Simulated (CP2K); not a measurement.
# Near-edge X-ray absorption of chloroform by TDDFT

Wanted: line positions and strengths at the C K and Cl L₂,₃ edges of chloroform.

Calculated with CP2K 2026.2; linear-response TDDFT with core-valence separation, all-electron GAPW.

### 1. The structure

Bond lengths: Cl1–C2 1.772 Å, C2–Cl3 1.772 Å, C2–Cl4 1.772 Å, C2–H5 1.093 Å. Angles: Cl1–C2–Cl3 110.6°, Cl1–C2–Cl4 110.6°, Cl1–C2–H5 108.3°, Cl3–C2–Cl4 110.6°, Cl3–C2–H5 108.3°, Cl4–C2–H5 108.3°.

### 2. Relaxing the start structure

The start structure is a rough guess, built from the bonding pattern.

run.inp

```
&GLOBAL
  PROJECT mol
  RUN_TYPE GEO_OPT
  PRINT_LEVEL LOW
  PREFERRED_DIAG_LIBRARY SCALAPACK
&END GLOBAL
&MOTION
  &GEO_OPT
    OPTIMIZER BFGS
    MAX_ITER 60
    MAX_FORCE 6.0E-4
    MAX_DR 6.0E-3
    RMS_DR 3.0E-3
  &END GEO_OPT
&END MOTION
&FORCE_EVAL
  &DFT
    BASIS_SET_FILE_NAME BASIS_MOLOPT_UZH
    POTENTIAL_FILE_NAME POTENTIAL_UZH
    CHARGE 0
    &MGRID
      CUTOFF 320
      REL_CUTOFF 40
    &END MGRID
    &SCF
      EPS_SCF 1.0E-6
      MAX_SCF 60
    &END SCF
    &XC
      &XC_FUNCTIONAL PBE
      &END XC_FUNCTIONAL
    &END XC
  &END DFT
  &SUBSYS
    &CELL
      ABC 10 10 10
      PERIODIC XYZ
    &END CELL
    &TOPOLOGY
      &CENTER_COORDINATES
      &END CENTER_COORDINATES
    &END TOPOLOGY
    &COORD
      Cl   -0.800000    1.481100   -0.435100
      C     0.002900    0.001100    0.115800
      Cl   -0.902500   -1.429700   -0.405600
      Cl    1.668900   -0.063700   -0.483400
      H     0.030600    0.011200    1.208400
    &END COORD
    &KIND Cl
      BASIS_SET TZV2P-MOLOPT-PBE-GTH-q7
      POTENTIAL GTH-PBE-q7
    &END KIND
    &KIND C
      BASIS_SET TZV2P-MOLOPT-PBE-GTH-q4
      POTENTIAL GTH-PBE-q4
    &END KIND
    &KIND H
      BASIS_SET TZV2P-MOLOPT-PBE-GTH-q1
      POTENTIAL GTH-PBE-q1
    &END KIND
  &END SUBSYS
&END FORCE_EVAL
```

The run is started by

```sh
$ OMP_NUM_THREADS=2 cp2k.psmp -i run.inp -o run.out
```

Numbers of over 12 decimals in the logs are rounded to 6 here.

The log of the run:

```text
 [... set-up and first SCF ...]
    12 DIIS/Diag.  0.15E-05    0.3     0.00000076       -51.2157837092 -8.21E-12
  *** SCF run converged in    12 steps ***
  Electronic density on regular grids:        -26.0000000001       -0.0000000001
  Core density on regular grids:               25.9999999978       -0.0000000022
  Total charge density on r-space grids:       -0.0000000022
  Total charge density g-space grids:          -0.0000000022
  Overlap energy of the core charge distribution:               3.0433e-07
[...]
Total charge density on r-space grids:       -0.0000000023
  Total charge density g-space grids:          -0.0000000023
  Overlap energy of the core charge distribution:               3.1338e-07
  Self energy of the core charge distribution:               -115.843049
  Core Hamiltonian energy:                                     27.679249
  Hartree energy:                                              47.712978
  Exchange-correlation energy:                                -10.765173
  Total energy:                                               -51.215994
 ENERGY| Total FORCE_EVAL ( QS ) energy [hartree]            -51.215994
```

Wall time 19 s (2 threads of Arm Neoverse V2, shared host); peak memory 0.58 GiB.

The optimisation converged. Bond lengths (Å): Cl1–C2 1.780, C2–Cl3 1.780, C2–Cl4 1.779, C–H 1.092.

### 3. C K edge, PBEh(45%), aug-pc-2

One atom of each bonding pattern is excited: C2 (bonded to 3 Cl and H).

run.inp

```
&GLOBAL
  PROJECT mol
  RUN_TYPE ENERGY
  PRINT_LEVEL LOW
  PREFERRED_DIAG_LIBRARY SCALAPACK
&END GLOBAL
&FORCE_EVAL
  &DFT
    BASIS_SET_FILE_NAME EMSL_BASIS_SETS
    POTENTIAL_FILE_NAME POTENTIAL
    AUTO_BASIS RI_XAS MEDIUM
    CHARGE 0
    &MGRID
      CUTOFF 300
      REL_CUTOFF 50
      NGRIDS 5
    &END MGRID
    &QS
      METHOD GAPW
    &END QS
    &POISSON
      PERIODIC NONE
      PSOLVER WAVELET
    &END POISSON
    &SCF
      SCF_GUESS ATOMIC
      EPS_SCF 1.0E-07
      MAX_SCF 60
    &END SCF
    &XC
      &XC_FUNCTIONAL
        &HYB_GGA_XC_PBEH
          _BETA 0.45
        &END HYB_GGA_XC_PBEH
      &END XC_FUNCTIONAL
      &HF
        FRACTION 0.45
        &MEMORY
          MAX_MEMORY 3000
        &END MEMORY
      &END HF
    &END XC
    &XAS_TDP
      &DONOR_STATES
        DEFINE_EXCITED BY_INDEX
        ATOM_LIST 2
        STATE_TYPES 1s
        N_SEARCH 16
        LOCALIZE
      &END DONOR_STATES
      TAMM_DANCOFF T
      N_EXCITED 30
      GRID C 150 200
      &KERNEL
        RI_REGION 3
        &XC_FUNCTIONAL
          &HYB_GGA_XC_PBEH
            _BETA 0.45
          &END HYB_GGA_XC_PBEH
        &END XC_FUNCTIONAL
        &EXACT_EXCHANGE
          FRACTION 0.45
        &END EXACT_EXCHANGE
      &END KERNEL
    &END XAS_TDP
    &LOCALIZE
    &END LOCALIZE
  &END DFT
  &SUBSYS
    &CELL
      ABC 11 11 11
      PERIODIC NONE
    &END CELL
    &TOPOLOGY
      &CENTER_COORDINATES
      &END CENTER_COORDINATES
    &END TOPOLOGY
    &COORD
      Cl   -0.806828    1.493664   -0.427756
      C     0.003031    0.001325    0.105424
      Cl   -0.909888   -1.441612   -0.397785
      Cl    1.683303   -0.064349   -0.476643
      H     0.030382    0.010972    1.196760
    &END COORD
    &KIND Cl
      BASIS_SET aug-pc-2
      POTENTIAL ALL
    &END KIND
    &KIND C
      BASIS_SET aug-pc-2
      POTENTIAL ALL
    &END KIND
    &KIND H
      BASIS_SET aug-pc-2
      POTENTIAL ALL
    &END KIND
  &END SUBSYS
&END FORCE_EVAL
```

The log of the run:

```text
[banner, memory and clock lines left out]
 [... set-up lines ...]
 [... banner ...]
 TOTAL NUMBERS AND MAXIMUM NUMBERS
  Total number of            - Atomic kinds:                                   3
                             - Atoms:                                          5
                             - Shell sets:                                    61
                             - Shells:                                        71
                             - Primitive Cartesian functions:                125
                             - Cartesian basis functions:                    257
                             - Spherical basis functions:                    219
  Maximum angular momentum of the orbital basis functions:                     3
 SCF PARAMETERS         Density guess:                                    ATOMIC
                        max_scf:                                              60
                        max_scf_history:                                       0
                        max_diis:                                              4
                        eps_scf:                                        1.00E-07
                        eps_scf_history:                                0.00E+00
                        eps_diis:                                       1.00E-01
                        eps_eigval:                                     1.00E-05
                        level_shift [a.u.]:                             0.000000
                        Mixing method:                           DIRECT_P_MIXING
                        No outer SCF
 Extrapolation method: initial_guess
 Number of electrons:                                                         58
 Number of occupied orbitals:                                                 29
 Number of molecular orbitals:                                                29
 Number of orbital functions:                                                219
 Number of independent orbital functions:                                    219
 SCF WAVEFUNCTION OPTIMIZATION
  Step     Update method      Time    Convergence         Total energy    Change
     1 P_Mix/Diag. 0.40E+00   25.1     0.31813984     -1419.5641485049 -1.42E+03
     2 P_Mix/Diag. 0.40E+00    2.1     0.16312614     -1419.2519718667  3.12E-01
     3 P_Mix/Diag. 0.40E+00    2.1     0.10300579     -1419.1111685744  1.41E-01
     4 P_Mix/Diag. 0.40E+00    2.1     0.06535244     -1419.0439686977  6.72E-02
     5 DIIS/Diag.  0.72E-02    2.1     0.05094199     -1419.0100992465  3.39E-02
     6 DIIS/Diag.  0.12E-02    2.1     0.00159471     -1418.9690548743  4.10E-02
     7 DIIS/Diag.  0.27E-03    2.1     0.00056027     -1418.9690605013 -5.63E-06
     8 DIIS/Diag.  0.36E-03    2.1     0.00025151     -1418.9690605684 -6.71E-08
     9 DIIS/Diag.  0.40E-04    2.1     0.00004555     -1418.9690607710 -2.03E-07
    10 DIIS/Diag.  0.10E-04    2.1     0.00000817     -1418.9690607743 -3.38E-09
    11 DIIS/Diag.  0.90E-05    2.1     0.00000502     -1418.9690607745 -1.69E-10
    12 DIIS/Diag.  0.36E-05    2.1     0.00000112     -1418.9690607746 -7.98E-11
    13 DIIS/Diag.  0.58E-06    2.1     0.00000074     -1418.9690607746 -1.75E-11
    14 DIIS/Diag.  0.16E-06    2.0     0.00000011     -1418.9690607746  2.96E-12
    15 DIIS/Diag.  0.55E-07    2.1     0.00000007     -1418.9690607746 -2.27E-13
  *** SCF run converged in    15 steps ***
  Electronic density on regular grids:        -29.3092542710       28.6907457290
  Core density on regular grids:               58.0000000000       -0.0000000000
  Hard and soft densities (Lebedev):         -180.4059573964     -151.7152123479
  Total Rho_soft + Rho1_hard - Rho1_soft      -57.9999993195
  Total charge density (r-space):               0.0000006805
  Total Rho_soft + Rho0_soft (g-space):         0.0000005981
  Overlap energy of the core charge distribution:               8.77319e-07
  Self energy of the core charge distribution:               -627.050500
  Core Hamiltonian energy:                                   -804.243120
  Hartree energy:                                             153.078570
  Exchange-correlation energy:                                 -7.760947
  Hartree-Fock Exchange energy:                               -39.669476
  GAPW| Exc from hard and soft atomic rho1:                   -42.718306
  GAPW| local Eh = 1 center integrals:                        -50.605283
  Total energy:                                             -1418.969061
  !===========================================================================!
  !                              XAS TDP                                      !
  !    Starting TDDFPT driven X-rays absorption spectroscopy calculations     !
  !===========================================================================!
  # Create and initialize the XAS_TDP environment
 LOCALIZE| The spread relative to a set of orbitals is computed
 LOCALIZE| Orbitals to be localized: Those with index between          1 and       16
 LOCALIZE| Spread defined by the Berry phase operator
 LOCALIZE| Optimal unitary transformation generated by Jacobi algorithm
  XAS_TDP| Reference calculation: Restricted Closed-Shell Kohn-Sham
  XAS_TDP| Tamm-Dancoff Approximation (TDA): On
  XAS_TDP| Transition Dipole Representation: VELOCITY
  XAS_TDP| EPS_PGF_XAS: 1.0E-05 (= EPS_PGF_ORB)
  XAS_TDP| EPS_FILTER: 1.0E-10
  XAS_TDP| Radial Grid(s) Info: Kind,  na,  nr
                                   C, 150, 200
  XAS_TDP| RI Region's Radius:  3.00 Ang
  XAS_TDP| XC Kernel Functional(s) used for the kernel:
 [... set-up lines ...]
  XAS_TDP| Exact Exchange Kernel: Yes
  EXACT_EXCHANGE| Scale: 0.450
  EXACT_EXCHANGE| Potential : Coulomb
  EXACT_EXCHANGE| EPS_SCREENING: 1.0E-08
  XAS_TDP| Overlap matrix occupation:  1.00
  # Localizing core orbitals for better identification
    Spread Functional     sum_in -w_i ln(|z_in|^2)    sum_in w_i(1-|z_in|^2)
                          sum_in w_i(1-|z_in|^2)/n
    Initial Spread (Berry) :                 3.0592141206        3.0460351024
                                             0.1903771939
    Localization by iterative Jacobi rotation
    Localization  for spin   1 converged in   3344 iterations
    Spread Functional     sum_in -w_i ln(|z_in|^2)    sum_in w_i(1-|z_in|^2)
                          sum_in w_i(1-|z_in|^2)/n
    Total Spread (Berry) :                   2.1511562875        2.1458066802
                                             0.1341129175
  # Diagonalize localized MOs wrt the KS matrix in the subspace of each excited
    atom for better donor state identification.
  # Assign the relevant subset of the   16  lowest energy MOs to excited atoms
                    Associated    Associated        Distance to   MO spread (Ang^2)
  Spin  MO index    atom index     atom kind    MO center (Ang)   -w_i ln(|z_ij|^2)
     1         4             2             C          1.182E-04           2.762E-02
  # Integrating the xc kernel on the atomic grids ...
      Excited atom, natoms in RI_REGION:
                 2                    5
  # Computing the RI 3-center Coulomb integrals ...
  # Computing the RI 3-center Exchange integrals for batch    1(/   1) of 1 atoms of kind: C
  # Start of calculations for donor state of type 1s for atom   2 of kind C
    The following localized MO(s) have been associated with the donor state(s)
    based on the overlap with the components of a minimal STO basis:
                                             Spin   MO index     overlap(sum)
                                                1          4          0.99802
    The next best overlap for spin 1 is 0.00000 for MO with index    1
    Mulliken population analysis retricted to the associated MO(s) yields:
                                                  Spin  MO index     charge
                                                     1         4      0.999
    Calculations done:
    First singlet XAS excitation energy (eV):                285.783252
  !===========================================================================!
  !     End of TDDFPT driven X-rays absorption spectroscopy calculations      !
  !===========================================================================!
 ENERGY| Total FORCE_EVAL ( QS ) energy [hartree]          -1418.969061
```

The job ended after 66 s (2 threads; peak memory 2.8 GiB).

219 basis functions. The leading line of an atom is its first one with 35 % of the strongest within 2.5 eV of its lowest line over the strength cut. The first lines with a strength over 0.0015, states within 0.01 eV together:

```csv
atom,energy (eV),states,"strength, one atom"
C2 (bonded to 3 Cl and H),285.78,3,0.1821
,288.34,1,0.0181
,290.14,1,0.0022
,290.97,1,0.0041
,292.40,2,0.0053
,293.10,2,0.0043
,293.42,1,0.0068
```

On this uncorrected scale the thresholds (GW2X ionisation energy less its shift, from the run below) lie at C2 291.1 eV; lines above them are discretised continuum.

Broadened with Gaussians of full width 0.5 eV, alike atoms added (oscillator strength per eV; rows of zeros left out):

```csv
E (eV),sum
285.25,0.014
285.50,0.137
285.75,0.334
286.00,0.208
286.25,0.033
286.50,0.001
287.75,0.001
288.00,0.010
288.25,0.031
288.50,0.025
288.75,0.005
289.75,0.001
290.00,0.004
290.25,0.005
290.50,0.004
290.75,0.006
291.00,0.008
291.25,0.004
291.50,0.003
291.75,0.002
292.00,0.002
292.25,0.009
292.50,0.011
292.75,0.006
293.00,0.009
293.25,0.016
293.50,0.013
293.75,0.005
294.00,0.006
294.25,0.009
294.50,0.004
294.75,0.001
295.25,0.001
295.50,0.001
```

### 4. GW2X correction, C K edge

Changed: GW2X switched on. The orbitals of the earlier run with this functional and basis are copied in, so most of the SCF is skipped.

Changes to run.inp since step 3:

```diff
@@ -25,3 +25,3 @@
     &SCF
-      SCF_GUESS ATOMIC
+      SCF_GUESS RESTART
       EPS_SCF 1.0E-07
@@ -64,2 +64,4 @@
       &END KERNEL
+      &GW2X
+      &END GW2X
     &END XAS_TDP
```

The log of the run:

```text
 [... SCF ...]
 Total energy:                                             -1418.969061
 [...]
  # Start of calculations for donor state of type 1s for atom   2 of kind C
    The following localized MO(s) have been associated with the donor state(s)
    based on the overlap with the components of a minimal STO basis:
                                             Spin   MO index     overlap(sum)
                                                1          4          0.99802
    The next best overlap for spin 1 is 0.00000 for MO with index    1
    Mulliken population analysis retricted to the associated MO(s) yields:
                                                  Spin  MO index     charge
                                                     1         4      0.999
    - GW2X correction for donor MO with spin  1 and MO index    4:
                             iteration                convergence (eV)
                                     1                       12.439038
                                     2                        2.218658
                                     3                        0.030404
                                     4                        0.000005
      Final GW2X shift for this donor MO (eV):   4.341420
    Calculations done:
    First singlet XAS excitation energy (eV):                290.124669
    Ionization potentials for XPS (GW2X):                    295.418512
  !===========================================================================!
  !     End of TDDFPT driven X-rays absorption spectroscopy calculations      !
  !===========================================================================!
 ENERGY| Total FORCE_EVAL ( QS ) energy [hartree]          -1416.974722
```

Wall time 39 s (2 threads); peak memory 2.9 GiB.

The closing ENERGY line (-1416.975 Ha) differs from the SCF total energy (-1418.969 Ha); it is printed after the GW2X step and isn't used here.

Against PBEh(45%) in aug-pc-2, the leading line moves by +4.34 eV, to 290.12 eV.

```csv
atom,GW2X shift (eV),core ionisation energy (eV),leading line (eV),term value (eV)
C2,4.34,295.42,290.12,5.30
```

### 5. Cl L₂,₃ edge, PBEh(45%), aug-pc-2

One atom of each bonding pattern is excited: Cl1 (bonded to C), counted 3 times.

Changes to run.inp since step 4:

```diff
@@ -25,3 +25,3 @@
     &SCF
-      SCF_GUESS RESTART
+      SCF_GUESS ATOMIC
       EPS_SCF 1.0E-07
@@ -29,2 +29,7 @@
     &END SCF
+    &RELATIVISTIC
+      METHOD ZORA
+      ZORA_TYPE MP
+      TRANSFORMATION ATOM
+    &END RELATIVISTIC
     &XC
@@ -45,4 +50,4 @@
         DEFINE_EXCITED BY_INDEX
-        ATOM_LIST 2
-        STATE_TYPES 1s
+        ATOM_LIST 1
+        STATE_TYPES 2p
         N_SEARCH 16
@@ -51,4 +56,7 @@
       TAMM_DANCOFF T
-      N_EXCITED 30
-      GRID C 150 200
+      N_EXCITED 16
+      EXCITATIONS RCS_SINGLET
+      EXCITATIONS RCS_TRIPLET
+      SOC
+      GRID Cl 150 200
       &KERNEL
@@ -64,4 +72,2 @@
       &END KERNEL
-      &GW2X
-      &END GW2X
     &END XAS_TDP
```

The log of the run:

```text
 [... SCF ...]
 Total energy:                                             -1424.914996
 [...]
  # Start of calculations for donor state of type 2p for atom   1 of kind Cl
    The following localized MO(s) have been associated with the donor state(s)
    based on the overlap with the components of a minimal STO basis:
                                             Spin   MO index     overlap(sum)
                                                1          9          1.57882
[...]
1        14      1.000
    Calculations done:
    First singlet XAS excitation energy (eV):                199.132535
    First triplet XAS excitation energy (eV):                198.844892
    First SOC XAS excitation energy (eV):                    198.331413
  !===========================================================================!
  !     End of TDDFPT driven X-rays absorption spectroscopy calculations      !
  !===========================================================================!
 ENERGY| Total FORCE_EVAL ( QS ) energy [hartree]          -1424.914996
```

Elapsed: 71 s, on 2 threads; peak memory 2.8 GiB.

219 basis functions. The leading line of an atom is its first one with 35 % of the strongest within 2.5 eV of its lowest line over the strength cut. The first lines with a strength over 0.0003, states within 0.01 eV together:

```csv
atom,energy (eV),states,"strength, one atom"
"Cl1 (bonded to C), 3 alike",198.51,2,0.0089
,198.89,1,0.0003
,200.03,2,0.0062
,200.46,1,0.0006
,201.75,1,0.0006
,201.76,1,0.0011
,201.87,2,0.0016
```

Broadened with Gaussians of full width 0.5 eV, alike atoms added (oscillator strength per eV; rows of zeros left out):

```csv
E (eV),sum
198.00,0.003
198.25,0.025
198.50,0.051
198.75,0.028
199.00,0.005
199.25,0.001
199.50,0.002
199.75,0.015
200.00,0.035
200.25,0.022
200.50,0.006
200.75,0.001
201.25,0.001
201.50,0.008
201.75,0.026
202.00,0.040
202.25,0.035
202.50,0.017
202.75,0.005
203.00,0.008
203.25,0.017
203.50,0.025
203.75,0.024
204.00,0.022
204.25,0.033
204.50,0.041
204.75,0.029
205.00,0.016
205.25,0.023
205.50,0.027
205.75,0.022
206.00,0.023
206.25,0.023
206.50,0.021
206.75,0.018
```

[end of part 1 of 3]

[Banner, clock and machine lines of the logs are left out without a mark of their own.]

[Logs are printed without paths, hosts, clocks, repeated set-up lines and the standing remarks that a program may print on its own settings, such as how far it seeks lower states.]

[Hosts, paths, dates, database ids (printed as entryN), source tags and the programs' standing remarks are cut or masked in the printed files.]
